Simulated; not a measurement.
## Rh(100) / 3 layers Pd(100) / Rh(100): resistance against film thickness

Wanted: interface resistance and thickness dependence for Rh(100) / 3 layers Pd(100) / Rh(100).

Calculated with an electronic-structure code; plane-wave DFT, LDA, PAW files; ballistic transport by layer matching (Landauer), zero bias; PAW set soft_1, in the first sound run; inputs show where later runs differ.

### Step 1. The starting structure

The cell holds 12 atoms: 9 Rh and 3 Pd. Its edges and angles: a = 2.689 Å, b = 2.689 Å, c = 23.218 Å, α = 90.0°, β = 90.0°, γ = 90.0°. It derives from Rh and Pd. Regions: lead, 9 atoms (9 Rh); films, 3 atoms (3 Pd). The structure is stacked along c, and the current runs across the ab planes.

### Step 2. With 3 layers

The film is laid into the lead at the lead's in-plane lattice, and the cell closes on the lead's own image. The mesh across the current, 28×28, is finer than the density's, because channels open and close sharply across the zone. Energies from -1 to 1 eV in steps of 0.036 eV cover the slope of the Fermi function at 300 K, so the program can form a conductance.

File input.yaml:

```yaml
crystal:
  lattice:
    - [2.6891977995, 0.0, 0.0]
    - [0.0, 2.6891977995, 0.0]
    - [0.0, 0.0, 23.2177119129]
  atoms:
    - { symbol: Rh, position: [0.0, 0.0, 0.0409504177] }
    - { symbol: Rh, position: [0.5, 0.5, 0.122851253] }
    - { symbol: Rh, position: [0.0, 0.0, 0.2047520883] }
    - { symbol: Rh, position: [0.5, 0.5, 0.2866529236] }
    - { symbol: Pd, position: [0.0, 0.0, 0.371418755] }
    - { symbol: Pd, position: [0.5, 0.5, 0.4590495823] }
    - { symbol: Pd, position: [0.0, 0.0, 0.5466804097] }
    - { symbol: Rh, position: [0.5, 0.5, 0.631446241] }
    - { symbol: Rh, position: [0.0, 0.0, 0.7133470764] }
    - { symbol: Rh, position: [0.5, 0.5, 0.7952479117] }
    - { symbol: Rh, position: [0.0, 0.0, 0.877148747] }
    - { symbol: Rh, position: [0.5, 0.5, 0.9590495823] }
kpoints:
  mp_grid: { grid: [14, 14, 2] }
hamiltonian:
  xc: lda
  pseudopotentials: { kind: paw, paw: { folder: soft_1 }, xc_functional: pbe }
scf:
  occupations: { method: fermi_dirac, width: 0.1 }
output:
  transmission: { leads: [[0, 1]], kmesh: [28, 28], e_range: [-1.0, 1.0], de: 0.036 }
  write_potential: true
  write_density: true
  volumetric_format: npy
  elf: true
```

Started as:

```sh
> dft run input.yaml --threads 4 --pin off --max-ram 8192MiB --backend cpu --events-out ev --progress --plain --runs-dir out
```

Numbers of over 12 decimals in the logs are rounded to 6 here.

What it wrote:

```text
Engine: dft, aarch64-unknown-linux-gnu
Pseudopotentials: kind: paw
Pseudopotential: Rh, paw, valence charge 17, recommended cutoff 420 eV (normal), soft_1/Rh.paw
Pseudopotential: Pd, paw, valence charge 18, recommended cutoff 420 eV (normal), soft_1/Pd.paw
Functional definition: SPW92
  exchange = slater_x
  correlation = pw_c
Crystal: 12 atoms, lattice volume = 167.905 Å³
Basis set: ecut = 420 eV, 3313 PW (Γ)
Bands: 125, of which v1, the nominal top of the filled ones, is band 104 counted from 1 (103 counted from 0)
Symmetry: 16 space group operations
Space group: P4/mmm (ITA 123), of the structure as read, at distance tolerance 5.5e-5 Å
k-points: 72 of 392
Non-local potential: Rh, projectors of the file, l = 0: 3, l = 1: 2, l = 2: 2, l = 3: 1
Non-local potential: Pd, projectors of the file, l = 0: 2, l = 1: 2, l = 2: 2, l = 3: 1
PAW form: soft (Blöchl's): semilocal exchange-correlation on the pseudo side does not see the compensation charge
PAW frozen core: Rh, regenerated for the run's functional, and the local potential with it (the file was generated under x = pbe(κ = 0.804, μ = 0.219515), c = pbe(β = 0.066725))
PAW frozen core: Pd, regenerated for the run's functional, and the local potential with it (the file was generated under x = pbe(κ = 0.804, μ = 0.219515), c = pbe(β = 0.066725))
PAW one-centre angular grid: Rh, 590 points (default); XC on 64 Gauss nodes
PAW one-centre angular grid: Pd, 590 points (default); XC on 64 Gauss nodes
Initial density: superposition of atomic densities (chi_scale 0.1, normalization cell, long waves of neutral atoms (reshape's long-wave potential 3.42 eV rms, cloud 2.81 Å wide))
Initial wavefunctions: pseudopotential atomic-orbital guess
Functional: x = slater, c = lda
SCF iter   1: F=—  HF=-77062.722419 eV  |F-HF|=—  |Δ(HF+E_count)|=         —  Δρ=2.74e-1  dr2=2.34e3  ethr=3.10e-3  ⟨swp⟩=5.0  Hψ=29145  notcnv=0  defer=105
preconditioner: auto → Kerker (q_TF=auto, 2.825 Å⁻¹)  [metal: Δε(μ)=0.002 eV  Ē_g=7.346 eV  σ=0.100 eV  W_gap=0.00  n_scr=64 (ndim 8)  ℏωp=30.2 eV  f_vac=0.000  D(μ)=16.70/eV (n_scr^D=214)]
SCF iter   2: F=—  HF=-77047.176081 eV  |F-HF|=—  |Δ(HF+E_count)|=    1.55e1  Δρ=1.31e-1  dr2=7.14e2  ethr=3.10e-3  ⟨swp⟩=2.0  Hψ=19013  notcnv=0  defer=355
SCF iter   3: F=—  HF=-77042.387365 eV  |F-HF|=—  |Δ(HF+E_count)|=    4.79e0  Δρ=2.84e-2  dr2=2.71e0  ethr=3.10e-3  ⟨swp⟩=2.2  Hψ=15003  notcnv=0  defer=366
SCF iter   4: F=—  HF=-77042.109747 eV  |F-HF|=—  |Δ(HF+E_count)|=   2.78e-1  Δρ=2.33e-2  dr2=2.09e1  ethr=1.31e-3  ⟨swp⟩=2.0  Hψ=18110  notcnv=0  defer=391  recentre
SCF iter   5: F=—  HF=-77042.002044 eV  |F-HF|=—  |Δ(HF+E_count)|=   1.08e-1  Δρ=4.38e-3  dr2=1.07e0  ethr=1.31e-3  ⟨swp⟩=1.5  Hψ=8756  notcnv=0  defer=393
SCF iter   6: F=—  HF=-77041.993239 eV  |F-HF|=—  |Δ(HF+E_count)|=   8.81e-3  Δρ=1.12e-3  dr2=4.58e-3  ethr=5.19e-4  ⟨swp⟩=1.0  Hψ=8892  notcnv=0  defer=397
SCF iter   7: F=—  HF=-77041.992670 eV  |F-HF|=—  |Δ(HF+E_count)|=   5.69e-4  Δρ=3.34e-4  dr2=1.66e-4  ethr=2.21e-6  ⟨swp⟩=2.0  Hψ=11784  notcnv=0  defer=396
SCF iter   8: F=—  HF=-77041.992660 eV  |F-HF|=—  |Δ(HF+E_count)|=   1.03e-5  Δρ=9.91e-5  dr2=8.90e-5  ethr=8.00e-8  ⟨swp⟩=2.0  Hψ=15933  notcnv=0  defer=396
SCF iter   9: F=—  HF=-77041.992638 eV  |F-HF|=—  |Δ(HF+E_count)|=   2.20e-5  Δρ=2.79e-5  dr2=3.52e-6  ethr=4.30e-8  ⟨swp⟩=1.0  Hψ=8805  notcnv=0  defer=396
SCF iter  10: F=—  HF=-77041.992637 eV  |F-HF|=—  |Δ(HF+E_count)|=   3.66e-7  Δρ=9.17e-6  dr2=1.14e-6  ethr=1.70e-9  ⟨swp⟩=1.8  Hψ=9321  notcnv=0  defer=396
SCF iter  11: F=-77041.992637 eV  HF=-77041.992637 eV  |F-HF|=5.91e-8  |Δ(HF+E_count)|=   3.38e-8  Δρ=2.29e-6  dr2=6.14e-8  ethr=4.83e-11  ⟨swp⟩=8.3  Hψ=25775  notcnv=0
SCF 1 converged in 11 iterations: F = -77041.992637 eV  dr2 = 6.14e-8
  greatest PAW one-centre occupation: 0.999 electrons in one spin orbital (limit 2), on the Pd atom at site 5 (counted from 0), in its partial waves of l = 0
transmission: 504 of 5040 steps passed
transmission: 1008 of 5040 steps passed
[...]
transmission: 5040 of 5040 steps passed
SCF converged after 11 iterations
Free energy (F): -77041.992637 eV
Harris-Foulkes:  -77041.992637 eV  (|F-HF|=5.91e-8)
Internal energy: -77041.424842 eV  (E = F + TS)
E sigma→0 (E₀):  -77041.708740 eV
Entropy (-TS):   -0.567795 eV (-47.316 meV/atom)
Fermi energy:    21.391480 eV
--- Per-component energies (eV) ---
  E_band       = -1242.975589
  E_kinetic    = 6178.819564
  E_local      = -18791.083444  (includes V_loc(G=0)·N_el)
  E_nonlocal   = 3864.069377
  E_hartree    = 7109.027965
  E_xc         = -2219.856214
  E_vxc        = -2801.254205  (∫ρ·V_xc dr)
  E_paw        = -42368.729163  (= ΣΔE_a)
  E_vpaw       = -3911.582932  (= ΣTr[D̂ρ^β])
  E_aug_tail   = 0.001007  (compensation charges beyond the density's cutoff)
  E_ewald      = -30821.318473
  E_core_change = 7.644540  (= ΣΔE_core)
  E_smearing   = -0.567795  (= −TS)
  E_closure    = -0.000000  (closes the sum)
  Σ components = -77041.992637   (vs F -77041.992637, Δ=0.00e0)
--- Band table (eV; the first three rows and the last of 72) ---
  k-point 0: bands = [... 100 lower, 20.8069, 20.8069, 20.9120, 20.9120, 21.0068, 21.0445, 21.2830, 21.5036, ... 17 higher]
  k-point 1: bands = [... 100 lower, 20.7792, 20.9406, 21.1082, 21.2055, 21.2055, 21.2594, 21.4675, 21.4675, ... 17 higher]
  k-point 2: bands = [... 100 lower, 20.6961, 20.7532, 20.9485, 21.0468, 21.0637, 21.2175, 21.3374, 21.3652, ... 17 higher]
  k-point 71: bands = [... 100 lower, 22.3495, 22.3903, 22.3925, 22.3932, 22.3979, 22.3996, 22.5553, 22.5553, ... 17 higher]
--- Transmission ---
  basis      : 69 plane waves across, 42 finite elements along
  points     : 120, standing for a mesh of 28 x 28
  filling    : by the input's occupations and mesh, since the crystals that have channels conduct as metals do. If one of these is a semiconductor, that mesh has misplaced its level
  energies   : 56 from -1.000000 to 0.980000 eV about the Fermi level, 0.036000 eV apart; the leads are filled to 0.000000 eV, and channels, transmission and decay are at 0.008000 eV
  crystal 0  : Rh1, at the sites [0, 1], period 1.9016 Å, over 17.11 Å; its Hamiltonian steps by up to 3.2 meV
    offset         : up to 0.0000 Å between an atom of the period and one for which it stands
    filled         : 8.1 meV under the level at which it is neutral
    channels       : 2.214286e0 a spin
    conductance    : 2.3760e15 S/m² at 300 K; may be off by some 0.0 % by where its bands' edges are placed, 3.4 % from the k-mesh, 0.3 % from the distance to neutral
    slowest decay  : 0.0141 /Å at (0.4286, 0.2857)
  junction   : crystal 0 to crystal 0, -0.70 to 20.62 Å
    transmission   : 1.052421e0 a spin
    conductance    : 1.1367e15 S/m² at 300 K (1.1633e15 on every other point, 1.1391e15 on every other energy)
    error estimate : 0.2 % from the energy spacing and 0.0 % from band edges of the leads and from resonances (wavevectors taken as independent; lower de), 4.1 % from the k-mesh, 2.2 % from the steps of its leads' Hamiltonians or their offsets (lay more layers), 0.5 % from the distance to neutral
    resistance     : 4.5888e-4 Ω µm² beyond half of each lead's own
```

Wall time 3.1 min (4 threads of Arm Neoverse V1, shared host); peak memory 1.3 GiB.

Reading the cycles: dr2 is the Hartree energy of the density residual (eV), the measure of convergence; HF is the Harris–Foulkes estimate of the energy, which meets the free energy F at convergence.

Numbers from this step:

```
free energy                                                                : -77041.9926 eV
energy at zero smearing                                                    : -77041.7087 eV
Fermi energy                                                               : 21.39 eV
cell area                                                                  : 7.232 Å²
step of the lead's potential                                               : 3.2 meV
ballistic conductance of the lead                                          : 2.38e15 S/m²
estimated errors of the lead's conductance                                 : 0, 3.4, 0.3 % (band edges, k-mesh, distance from neutral)
lead conductance per cell                                                  : 2.218 G₀
conductance of the junction                                                : 1.14e15 S/m²
junction conductance per cell                                              : 1.061 G₀
estimated errors of the junction's conductance                             : 0.2, 0, 4.1, 2.2, 0.5 % (energy step, band edges, k-mesh, leads' steps, distance from neutral)
area resistance that the stack adds (contact term taken off, spin by spin) : 0.4589 fΩ m²
```

Per spin. Transmission, zone mean against energy, zero at the Fermi level:

```tsv
energy (eV)	transmission, zone mean
-1.000	1.55
-0.892	1.55
-0.820	1.46
-0.712	1.40
-0.640	1.44
-0.532	1.41
-0.424	1.36
-0.352	1.34
-0.244	1.21
-0.136	1.15
-0.064	1.10
0.008	1.05
0.044	1.04
0.116	0.960
0.224	0.879
0.332	0.819
0.404	0.774
0.512	0.693
0.620	0.646
0.692	0.647
0.800	0.646
0.872	0.644
0.980	0.684
```

Per spin. The open channels, zone mean, lead by energy, zero at the Fermi level:

energy (eV), open channels, zone mean, lead and a bar from the least value:
```
   -1.000       2.11 ######################
   -0.964       2.17 #######################
   -0.892       2.16 #######################
   -0.856       2.14 #######################
   -0.784       2.07 ######################
   -0.748       1.96 ####################
   -0.676       2.03 #####################
   -0.640       2.04 #####################
   -0.568       2.08 ######################
   -0.532       2.03 #####################
   -0.460       2.08 ######################
   -0.424       2.04 #####################
   -0.352       2.10 ######################
   -0.316       2.10 ######################
   -0.244       2.04 #####################
   -0.208       2.08 ######################
   -0.136       2.09 ######################
   -0.100       2.09 ######################
   -0.028       2.18 #######################
    0.008       2.21 ########################
    0.080       2.27 #########################
    0.116       2.34 ##########################
    0.188       2.35 ##########################
    0.224       2.36 ###########################
    0.296       2.35 ##########################
    0.332       2.47 ############################
    0.404       2.56 ##############################
    0.440       2.43 ############################
    0.512       2.21 ########################
    0.548       2.20 ########################
    0.620       1.70 ###############
    0.656       1.52 ############
    0.728       1.33 #########
    0.764       1.22 #######
    0.836       1.06 ####
    0.872       1.02 ###
    0.944       0.93 ##
    0.980       0.84
```

Transmission over k1 and k2. At 0.0080 eV from the Fermi level.

Ten even steps from '0' (0.00) to '9' (1.96), each cell a mean:
```
8864410344798777897443014468
7544033534256505652435330445
5511067654344323443456760115
2214622223445555544322226412
0117616666555555555666616711
2345616666666666666666616543
5443526666667777766666625344
9840545666677666776666545048
9973555567766666667765555379
8856255567667777766765552658
9912255567667888766765552219
8847155567667787766765551748
9973555567766666667765555379
9850545666667666766666545058
6542536666677777776666635245
3444616666666666666666616444
0127616666555555555666616721
1115612223445555544322216511
5501166654454232454456661105
5543045543145606541345540345
8754320344688656886443023457
7893510055898898898550015398
```
Columns: k1 (b1) from -0.5 to 0.464; rows upwards: k2 (b2) from -0.5 to 0.464.

Open channels over k1 and k2. At 0.0080 eV from the Fermi level.

Values, 12 rows by 16 columns, each cell a mean:
```
3.78 3.33 1.86 1.16 1.29 1.69 1.96 2.00 2.49 2.00 1.88 1.47 1.10 1.43 2.53 3.67
2.12 1.67 1.90 2.31 2.43 2.76 2.57 2.29 2.78 2.41 2.59 2.67 2.43 2.14 1.69 1.98
0.65 1.31 2.67 1.49 1.86 2.10 2.14 2.14 2.14 2.14 2.14 1.98 1.86 1.69 2.57 0.90
1.82 1.65 2.80 2.06 2.00 2.00 2.00 2.08 2.14 2.02 2.00 2.00 2.00 2.37 2.57 1.39
2.00 1.92 2.47 2.43 2.00 2.00 2.76 3.04 3.29 2.92 2.33 2.00 2.00 2.78 2.04 2.00
3.35 2.12 2.63 2.43 2.00 2.24 3.08 3.94 4.00 3.63 2.78 2.00 2.00 2.82 2.24 2.49
2.49 2.00 2.22 2.43 2.00 2.12 2.98 3.67 3.86 3.41 2.57 2.00 2.00 2.61 2.04 2.00
2.00 1.80 2.67 2.43 2.00 2.00 2.37 2.53 2.71 2.43 2.16 2.00 2.00 2.86 2.16 1.88
1.14 1.59 2.76 1.69 2.00 2.00 2.00 2.00 2.00 2.00 2.00 2.00 2.00 1.88 2.71 1.08
1.33 1.20 2.47 1.53 1.71 2.45 2.55 2.43 2.59 2.47 2.57 2.08 1.71 1.80 2.20 1.14
2.76 2.39 1.59 2.08 2.43 2.27 2.12 2.00 2.33 2.08 2.06 2.43 2.31 1.82 1.86 2.76
4.00 3.51 2.06 1.04 0.94 1.84 2.00 2.49 3.35 2.12 1.98 1.61 0.51 1.65 2.55 3.94
```
Columns: k1 (b1) from -0.5 to 0.464; rows upwards: k2 (b2) from -0.5 to 0.464.

ELF in the ca plane at fractional y = 0.000, with atoms of Rh and Pd within 0.2 Å of it. It is the smooth field of the valence electrons, not physical close to the nuclei.

Ten even steps from '0' (0.15) to '9' (0.75), each cell a mean:
```
37997200001589851000024223300000143134100002
14663111111257521111113443100000024432110111
11221111111122111111111221000000012221111111
11111211112111111111111000110001110001111111
11111111111111111111110111010000101111111111
12542111111145311111112343100000013431111111
26885210011478741100014334300000133233100011
48997300001699961000024113400000142124100002
```
Columns run along c (16.0 Å, from fractional 0.00 to 0.69 of the cell), rows up along a (2.7 Å). Atoms in or near the plane, at fractional coordinates: Rh at (0.04, 0.00), Rh at (0.20, 0.00), Pd at (0.37, 0.00), Pd at (0.55, 0.00).

Electrostatic potential energy in the ca plane at fractional y = 0.000, with atoms of Rh and Pd within 0.2 Å of it. With pseudopotentials it is smooth inside the atoms' cores, unlike the true potential.

Ten even steps from '0' (-53 eV) to '9' (25 eV), each cell a mean:
```
62003799998400159999984103699999952025999998
85235899999732479999996445899999974357999999
98778999999977799999998778999999998789999999
99999999999999999999999999999999999999999999
99889999999988899999999889999999999899999999
86457999999854589999997557999999986568999999
73014899999510269999985224799999963136999998
61002799998300048999983002699999841015999997
```
Columns run along c (16.0 Å, from fractional 0.00 to 0.69 of the cell; values clipped at the 3rd and 97th percentile), rows up along a (2.7 Å). Atoms in or near the plane, at fractional coordinates: Rh at (0.04, 0.00), Rh at (0.20, 0.00), Pd at (0.37, 0.00), Pd at (0.55, 0.00).

Valence density in the ca plane at fractional y = 0.000, with atoms of Rh and Pd within 0.2 Å of it. It is the smooth field of the valence electrons, not physical close to the nuclei.

Ten even steps from '0' (0 e/Å³) to '9' (16 e/Å³), each cell a mean:
```
03662000000157410000002774000000015851000000
01221000000023100000001231000000002320000000
00000000000000000000000000000000000000000000
00000000000000000000000000000000000000000000
00000000000000000000000000000000000000000000
00110000000011100000000110000000001110000000
02542000000135310000001553000000014641000000
04873000000268510000003895100000027961000000
```
Columns run along c (16.0 Å, from fractional 0.00 to 0.69 of the cell), rows up along a (2.7 Å). Atoms in or near the plane, at fractional coordinates: Rh at (0.04, 0.00), Rh at (0.20, 0.00), Pd at (0.37, 0.00), Pd at (0.55, 0.00).

The lead's potential steps by 3.2 meV from period to period, small in itself. The program estimates the junction's conductance to 4.1 % from the k-mesh, 0.5 % from the leads' distance from neutral and 2.2 % from their steps.

By hand: 1/G − 1/G_lead = 1/1.137 − 1/2.376 = 0.459 fΩ m² with G in 10¹⁵ S/m².

### Step 3. With 5 layers, k-mesh 14×14×1, film layers 5

The stack now holds 5 film layers; the k-mesh follows the cell, and the energies span -0.27 to 0.27 eV.

System of this step: Rh(100) / 5 layers Pd(100) / Rh(100). The cell holds 14 atoms: 9 Rh and 5 Pd. Cell: a = 2.689 Å, b = 2.689 Å, c = 27.287 Å, α = 90.0°, β = 90.0°, γ = 90.0°. It derives from Rh and Pd. Regions: lead, 9 atoms (9 Rh); films, 5 atoms (5 Pd). The structure is stacked along c, and the current runs across the ab planes.

File input.yaml:

```yaml
crystal:
  lattice:
    - [2.6891977995, 0.0, 0.0]
    - [0.0, 2.6891977995, 0.0]
    - [0.0, 0.0, 27.2868865215]
  atoms:
    - { symbol: Rh, position: [0.0, 0.0, 0.0348436601] }
    - { symbol: Rh, position: [0.5, 0.5, 0.1045309804] }
    - { symbol: Rh, position: [0.0, 0.0, 0.1742183007] }
    - { symbol: Rh, position: [0.5, 0.5, 0.2439056209] }
    - { symbol: Pd, position: [0.0, 0.0, 0.3160306928] }
    - { symbol: Pd, position: [0.5, 0.5, 0.3905935163] }
    - { symbol: Pd, position: [0.0, 0.0, 0.4651563399] }
    - { symbol: Pd, position: [0.5, 0.5, 0.5397191634] }
    - { symbol: Pd, position: [0.0, 0.0, 0.6142819869] }
    - { symbol: Rh, position: [0.5, 0.5, 0.6864070588] }
    - { symbol: Rh, position: [0.0, 0.0, 0.7560943791] }
    - { symbol: Rh, position: [0.5, 0.5, 0.8257816993] }
    - { symbol: Rh, position: [0.0, 0.0, 0.8954690196] }
    - { symbol: Rh, position: [0.5, 0.5, 0.9651563399] }
kpoints:
  mp_grid: { grid: [14, 14, 1] }
hamiltonian:
  xc: lda
  pseudopotentials: { kind: paw, paw: { folder: soft_1 }, xc_functional: pbe }
scf:
  occupations: { method: fermi_dirac, width: 0.1 }
output:
  transmission:
    leads: [[0, 1]]
    kmesh: [28, 28]
    e_range: [-0.27, 0.27]
    de: 0.036
  write_potential: true
  write_density: true
  volumetric_format: npy
```

What it wrote:

```text
[...]
Crystal: 14 atoms, lattice volume = 197.333 Å³
Basis set: ecut = 420 eV, 3919 PW (Γ)
Bands: 146, of which v1, the nominal top of the filled ones, is band 122 counted from 1 (121 counted from 0)
Symmetry: 16 space group operations
[...]
k-points: 36 of 196
[...]
--- Transmission ---
  basis      : 69 plane waves across, 46 finite elements along
  points     : 120, standing for a mesh of 28 x 28
[...]
filled         : 10.5 meV under the level at which it is neutral
    channels       : 2.219388e0 a spin
[...]
slowest decay  : 0.0127 /Å at (0.4286, 0.2857)
  junction   : crystal 0 to crystal 0, -0.70 to 24.69 Å
    transmission   : 9.266666e-1 a spin
[...]
resistance     : 5.4247e-4 Ω µm² beyond half of each lead's own
[key lines of the parts left out:]
SCF converged after 12 iterations
Free energy (F): -90731.262199 eV
Fermi energy:    21.085453 eV
```

The job ended after 1.7 min (4 threads; peak memory 1.2 GiB; 6.2 min of CPU time).

This step gave:

| Quantity | Value |
| --- | --- |
| free energy | -90731.2622 eV |
| energy at zero smearing | -90730.9148 eV |
| Fermi energy | 21.09 eV |
| step of the lead's potential | 2.7 meV |
| ballistic conductance of the lead | 2.37e15 S/m² |
| estimated errors of the lead's conductance | 0, 3.4, 0.4 % (band edges, k-mesh, distance from neutral) |
| lead conductance per cell | 2.215 G₀ |
| conductance of the junction | 1.04e15 S/m² |
| junction conductance per cell | 0.9685 G₀ |
| estimated errors of the junction's conductance | 0.2, 0.1, 5.1, 2.6, 1.8 % (energy step, band edges, k-mesh, leads' steps, distance from neutral) |
| area resistance that the stack adds (contact term taken off, spin by spin) | 0.5425 fΩ m² |

Per spin. The transmission, zone mean by energy, zero at the Fermi level:

```tsv
energy (eV)	transmission, zone mean
-0.270	1.29
-0.234	1.27
-0.198	1.25
-0.162	1.24
-0.126	1.21
-0.090	1.16
-0.054	1.07
-0.018	0.998
0.018	0.927
0.054	0.886
0.090	0.814
0.126	0.801
0.162	0.763
0.198	0.727
0.234	0.685
0.270	0.652
```

The conductance of the junction is 1.0e15 S/m², 8.7 % under the 1.1e15 S/m² of the last finished run, no more than the error estimates, leads' steps apart, of 4.1 and 5.1 % together.

[end of part 1 of 2]

[Logs are printed without paths, hosts, clocks, repeated set-up lines and the standing remarks that a program may print on its own settings, such as how far it seeks lower states.]

[Hosts, paths, dates, database ids (printed as entryN), source tags and the programs' standing remarks are cut or masked in the printed files.]
